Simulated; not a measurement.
**ZrTi in the Bh ordering: lattice stability ahead of a resistivity run**

Question: is the lattice of ZrTi in the Bh ordering stable, and if so, what are its coupling constant and resistivity?

Main program and level: unnamed code; DFT PBEsol, scalar-relativistic, plane waves, PAW.

Most raw output is cut from this account.

The structure was built from a prototype and need not be the compound's stable phase.

**1. Starting point**

Symmetry: P-6m2, No. 187, hexagonal system. Conventional cell: a = 3.069 Å, b = 3.069 Å, c = 5.012 Å, α = 90.00°, β = 90.00°, γ = 120.00°. Ti has 6 Ti at 3.07 Å and 6 Zr at 3.07 Å nearest. Nearest to Zr lie 6 Zr at 3.07 Å and 6 Ti at 3.07 Å. Farther neighbours are not listed.

**2. Relaxation**

The structure is brought to rest under this functional.

Contents of input.yaml:

```yaml
crystal:
  lattice:
    - [3.06945, 0.0, 0.0]
    - [-1.53472, 2.65822, 0.0]
    - [0.0, 0.0, 5.01241]
  atoms:
    - { symbol: Ti, position: [0.33333333, 0.66666667, 0.25] }
    - { symbol: Zr, position: [0.66666667, 0.33333333, 0.75] }
kpoints:
  mp_grid: { grid: [12, 12, 6] }
hamiltonian:
  xc: pbesol
scf:
  occupations: { method: gaussian, width: 0.1 }
output:
  forces: true
  stress: true
  eigenvalues: true
relax:
  adjacent_minimum: "off"
  f_tol: 0.005
  max_steps: 80
  cell: { stress_tol: 0.05 }
```

Run with:

```sh
$ dft run input.yaml --threads 4 --pin off --max-ram 8192MiB --backend cpu --events-out ev --progress --plain --runs-dir out
```

Run time: 7.1 s. Hardware: 4 threads of AMD EPYC 9R14 (Zen 4), shared host; peak memory 0.5 GiB; 25 s of CPU time.

Relaxation path:

| step | energy less that of the first step (eV) | largest force component (eV/Å) | pressure (GPa) | volume (Å³) |
| --- | --- | --- | --- | --- |
| 1 | 0.0000 | 0.0000 | -3.85 | 40.90 |
| 2 | 0.0032 | 0.0000 | 5.37 | 37.56 |
| 3 | -0.0252 | 0.0000 | -0.45 | 39.52 |
| 4 | -0.0262 | 0.0000 | 0.15 | 39.31 |
| 5 | -0.0262 | 0.0000 | 0.04 | 39.35 |
| 6 | -0.0262 | 0.0000 | 0.00 | 39.37 |
| 7* | -0.0261 | 0.0000 | 0.00 | 39.37 |

Relaxation steps marked * repeat the geometry before them on a plane-wave basis chosen anew for their cell, so energy and pressure can jump there. Relaxation step 2 was tried and not accepted.

The run keeps the 12 symmetry operations that it works with, so distortions that break them were not tested.

| conventional cell, symmetrised | before | after | change |
| --- | --- | --- | --- |
| a (Å) | 3.069 | 3.059 | -0.3 % |
| b (Å) | 3.069 | 3.059 | -0.3 % |
| c (Å) | 5.012 | 4.858 | -3.1 % |
| volume (Å³/atom) | 20.45 | 19.69 | -3.7 % |

The relaxed structure:

```xyz
2
Lattice="3.0589 0.0000 0.0000 -1.5295 2.6491 0.0000 0.0000 0.0000 4.8584" Properties=species:S:1:pos:R:3 pbc="T T T"
Ti    0.0000    1.7661    1.2146
Zr    1.5295    0.8830    3.6438
```

Numbers from this step:

```yaml
pressure: 0.001011 GPa
volume_per_atom: 19.69 Å³
metallic_on_mesh: yes
gap_on_the_k_mesh: 0 eV
```

The largest force is now zero by symmetry and the largest stress component 0.0010 GPa.

**3. Tight relaxation**

No force is left; the cell is relaxed once more with another smearing and tight thresholds.

input.yaml, the sections that differ from step 2:

```yaml
crystal:
  lattice:
    - [3.0589423447, -2.8769e-06, 0.0]
    - [-1.5294686809, 2.6491232176, 0.0]
    - [0.0, 0.0, 4.858410836]
  atoms:
    - { symbol: Ti, position: [0.3333333333, 0.6666666667, 0.25] }
    - { symbol: Zr, position: [0.6666666667, 0.3333333333, 0.75] }
scf:
  occupations: { method: methfessel_paxton, width: 0.2 }
relax:
  adjacent_minimum: "off"
  f_tol: 0.001
  max_steps: 60
  cell: { stress_tol: 0.01 }
# kpoints, hamiltonian, output: as in step 2
```

It took 4.8 s on 4 threads; peak memory 0.49 GiB.

Little changed from the start: no atom moved by 0.005 Å and no cell edge by 0.1 %.

This step gave:

| Property | Result |
| --- | --- |
| pressure | -8.00e-5 GPa |
| volume per atom | 19.68 Å³ |

The largest force is now zero by symmetry and the largest stress component 2.4e-4 GPa, small enough for phonons.

**4. Phonons by linear response: q 2×2×1, k 6×6×3**

Before any scattering is computed, the phonons show whether the structure is a minimum.

Contents of input.yaml:

```yaml
crystal:
  lattice:
    - [3.060042463, -2.8779e-06, 0.0]
    - [-1.5300187392, 2.6500759486, 0.0]
    - [0.0, 0.0, 4.8540803954]
  atoms:
    - { symbol: Ti, position: [0.3333333333, 0.6666666667, 0.25] }
    - { symbol: Zr, position: [0.6666666667, 0.3333333333, 0.75] }
kpoints:
  mp_grid: { grid: [6, 6, 3] }
hamiltonian:
  xc: pbesol
scf:
  occupations: { method: methfessel_paxton, width: 0.2 }
output:
  eigenvalues: true
phonons:
  method: dfpt
  qmesh: [2, 2, 1]
  temperatures: { t_max: 1000, t_step: 50 }
  qpath:
    path:
      - [[0.0, 0.0, 0.0], [0.5, 0.0, 0.0], [0.33333333, 0.33333333, 0.0], [0.0, 0.0, 0.0], [0.0, 0.0, 0.5], [0.5, 0.0, 0.5], [0.33333333, 0.33333333, 0.5], [0.0, 0.0, 0.5]]
      - [[0.5, 0.0, 0.5], [0.5, 0.0, 0.0]]
      - [[0.33333333, 0.33333333, 0.5], [0.33333333, 0.33333333, 0.0]]
    npoints: 10
```

Run time: 6.6 s. Hardware: 4 threads; peak memory 0.58 GiB.

This step gave:

```yaml
zero_point_energy: 0.04898 eV/cell
share_of_imaginary_modes_in_the_plain_interpolation_between_solved_wavevectors: 4.00e-4
highest_frequency_solved_or_plainly_interpolated: 198 cm⁻¹
debye_temperature_second_moment: 260 K
```

Solved on the 2×2×1 mesh alone; all other wavevectors are interpolated, and an axis with one point has no dispersion of its own. The phonon branches at the labelled points (cm⁻¹):

| point | branch 1 | branch 2 | branch 3 | branch 4 | branch 5 | branch 6 |
| --- | --- | --- | --- | --- | --- | --- |
| Γ | 0 | 0 | 0 | 79 | 79 | 169 |
| halfway | 25 | 36 | 118 | 139 | 153 | 182 |
| M | 45 | 60 | 178 | 180 | 189 | 192 |
| halfway | 82 | 91 | 174 | 177 | 186 | 193 |
| K | 102 | 132 | 161 | 175 | 178 | 198 |
| halfway | 49 | 62 | 119 | 155 | 162 | 183 |
| Γ | 0 | 0 | 0 | 79 | 79 | 169 |
| halfway | 28 | 28 | 61 | 74 | 74 | 158 |
| A | 46 | 46 | 64 | 64 | 99 | 137 |
| halfway | 80 | 101 | 116 | 135 | 138 | 156 |
| L | 102 | 104 | 151 | 174 | 180 | 189 |
| halfway | 102 | 126 | 160 | 175 | 180 | 182 |
| H | 102 | 161 | 161 | 175 | 175 | 178 |
| halfway | 96 | 101 | 128 | 146 | 147 | 161 |
| A | 46 | 46 | 64 | 64 | 99 | 137 |
| jump to L | 102 | 104 | 151 | 174 | 180 | 189 |
| halfway | 74 | 81 | 168 | 180 | 184 | 189 |
| M | 45 | 60 | 178 | 180 | 189 | 192 |
| jump to H | 102 | 161 | 161 | 175 | 175 | 178 |
| halfway | 102 | 143 | 161 | 175 | 178 | 190 |
| K | 102 | 132 | 161 | 175 | 178 | 198 |

Lowest modes at the softest wavevector of the mesh. The modes at q = (0.000, 0.500, 0.000) (shares of kinetic energy by element, %):

| mode | frequency (cm⁻¹) | Ti % | Zr % |
| --- | --- | --- | --- |
| 1 | 44.8 | 30 | 70 |
| 2 | 59.8 | 21 | 79 |
| 3 | 177.9 | 70 | 30 |
| 4 | 180.1 | 96 | 4 |
| 5 | 189.3 | 4 | 96 |
| 6 | 192.2 | 79 | 21 |

Displacements in mode 1 (44.8 cm⁻¹), the largest set to 1, in the home cell:
```
Ti1 0.90 0.00 0.00
Zr2 1.00 0.00 0.00
```

Displacements in mode 6 (192.2 cm⁻¹), the largest set to 1, in the home cell:
```
Ti1  0.00  0.00 -1.00
Zr2  0.00  0.00  0.37
```

The modes has structure finer than the step of the table below, so its rows give means over 10 cm⁻¹, whole bins alone (the curve runs from -18.3 to 214 cm⁻¹). Peaks (cm⁻¹: height): Ti 177.4: 0.101; Zr 100.0: 0.0551, 177.4: 0.0309.

Phonopy on the run's constants, 21x21x11 mesh, Gaussian sigma 2.0 cm⁻¹. The modes by wavenumber; means over each step; values in 1/cm⁻¹/cell:

| wavenumber (cm⁻¹) | Ti | Zr |
| --- | --- | --- |
| -10 | 7.1e-5 | 1.4e-4 |
| 0 | 1.2e-4 | 2.4e-4 |
| 10 | 5.4e-4 | 0.00109 |
| 20 | 0.00114 | 0.00242 |
| 30 | 0.00206 | 0.00468 |
| 40 | 0.00291 | 0.00734 |
| 50 | 0.00441 | 0.0127 |
| 60 | 0.00505 | 0.0158 |
| 70 | 0.00675 | 0.0199 |
| 80 | 0.00856 | 0.0235 |
| 90 | 0.00920 | 0.0303 |
| 100 | 0.00839 | 0.0416 |
| 110 | 0.00861 | 0.0118 |
| 120 | 0.0102 | 0.0104 |
| 130 | 0.0117 | 0.00957 |
| 140 | 0.0155 | 0.00940 |
| 150 | 0.0237 | 0.0107 |
| 160 | 0.0337 | 0.0175 |
| 170 | 0.0532 | 0.0234 |
| 180 | 0.0741 | 0.0288 |
| 190 | 0.0191 | 0.0180 |
| 200 | 9.8e-4 | 6.8e-4 |

No LO-TO term; unit eigenvectors of the mass-weighted matrix. The modes at Γ (shares of kinetic energy by element, %):

| mode | frequency (cm⁻¹) | symmetry | Ti % | Zr % |
| --- | --- | --- | --- | --- |
| 1 | 0.0 | unnamed | 34 | 66 |
| 2 | 0.0 | unnamed | 34 | 66 |
| 3 | 0.0 | unnamed | 34 | 66 |
| 4 | 78.8 | E' | 66 | 34 |
| 5 | 78.8 | E' | 66 | 34 |
| 6 | 169.0 | A2'' | 66 | 34 |

Displacements in mode 5 (78.8 cm⁻¹), the largest set to 1:
```
Ti1  0.10  1.00  0.00
Zr2 -0.05 -0.52  0.00
```

Displacements in mode 6 (169.0 cm⁻¹), the largest set to 1:
```
Ti1  0.00  0.00  1.00
Zr2  0.00  0.00 -0.52
```

Among the solved wavevectors the lowest mode, translations apart, is 44.8 cm⁻¹, so these are real on this k mesh.

**5. Coupling and resistivity: q 2×2×1, k 6×6×3, scattering 12×12×8**

A first run on coarse meshes.

Edit input.yaml of step 4 so:

```diff
@@ -26 +26,5 @@
     npoints: 10
+  electrical_resistivity:
+    mesh: [12, 12, 8]
+    temperatures: [20.0, 50.0, 77.0, 100.0, 150.0, 200.0, 300.0, 400.0, 600.0, 800.0]
+  electron_occupations: "off"
```

Wall time 8.8 s (4 threads); peak memory 0.59 GiB.

The run ended with an error.

The program's message: “electrical resistivity: the mode of lowest frequency at the wavevector [0.0000, 0.0833, 0.0000] is imaginary, -8.33 cm⁻¹ (written negative): every mode at the wavevectors of the force constants' own s …”

The run stops because a mode is imaginary on the scattering mesh, where no scattering rate is defined; denser k meshes, other smearings and, between solved wavevectors, finer q meshes show whether the instability is real.

**6. Coupling and resistivity: q 3×3×2, k 9×9×4, scattering 12×12×8**

The next rung changes the q mesh, which sets the reach of the force constants and couplings; the k mesh of the density and its response.

Edit input.yaml of step 5 so:

```diff
@@ -9,3 +9,3 @@
 kpoints:
-  mp_grid: { grid: [6, 6, 3] }
+  mp_grid: { grid: [9, 9, 4] }
 hamiltonian:
@@ -18,3 +18,3 @@
   method: dfpt
-  qmesh: [2, 2, 1]
+  qmesh: [3, 3, 2]
   temperatures: { t_max: 1000, t_step: 50 }
@@ -29,2 +29 @@
     temperatures: [20.0, 50.0, 77.0, 100.0, 150.0, 200.0, 300.0, 400.0, 600.0, 800.0]
-  electron_occupations: "off"
```

Wall time 77 s (4 threads); peak memory 0.87 GiB.

The run ended with an error.

The program's message: “electrical resistivity: the mode of lowest frequency at the wavevector [0.3333, 0.3333, -0.5000] is imaginary, -61.30 cm⁻¹ (written negative): the force constants describe an unstable lattice; relax t …”

The run stops because a mode is imaginary on the scattering mesh, where no scattering rate is defined; denser k meshes, other smearings and, between solved wavevectors, finer q meshes show whether the instability is real.

**7. Summary of results**

```json
{
 "lowest mode solved in a later run, q 3×3×2, k 9×9×4, scattering 12×12×8": "61.3i cm⁻¹",
 "phonon run of the rows without a label of their own": "PBEsol, q 2×2×1, k 6×6×3",
 "softest mode on the q mesh": "44.8 cm⁻¹ at q = (0, 0.5, 0)",
 "highest frequency, solved or plainly interpolated": "198 cm⁻¹"
}
```

What this shows: No coupling constant or resistivity was obtained: the scattering run stopped at an imaginary mode. The phonon runs are not spin-polarised. The structure was built by hand as an ordered model, and its stability against other phases was not tested.

[Logs are printed without paths, hosts, clocks, repeated set-up lines and the standing remarks that a program may print on its own settings, such as how far it seeks lower states.]

[Hosts, paths, dates, database ids (printed as entryN), source tags and the programs' standing remarks are cut or masked in the printed files.]
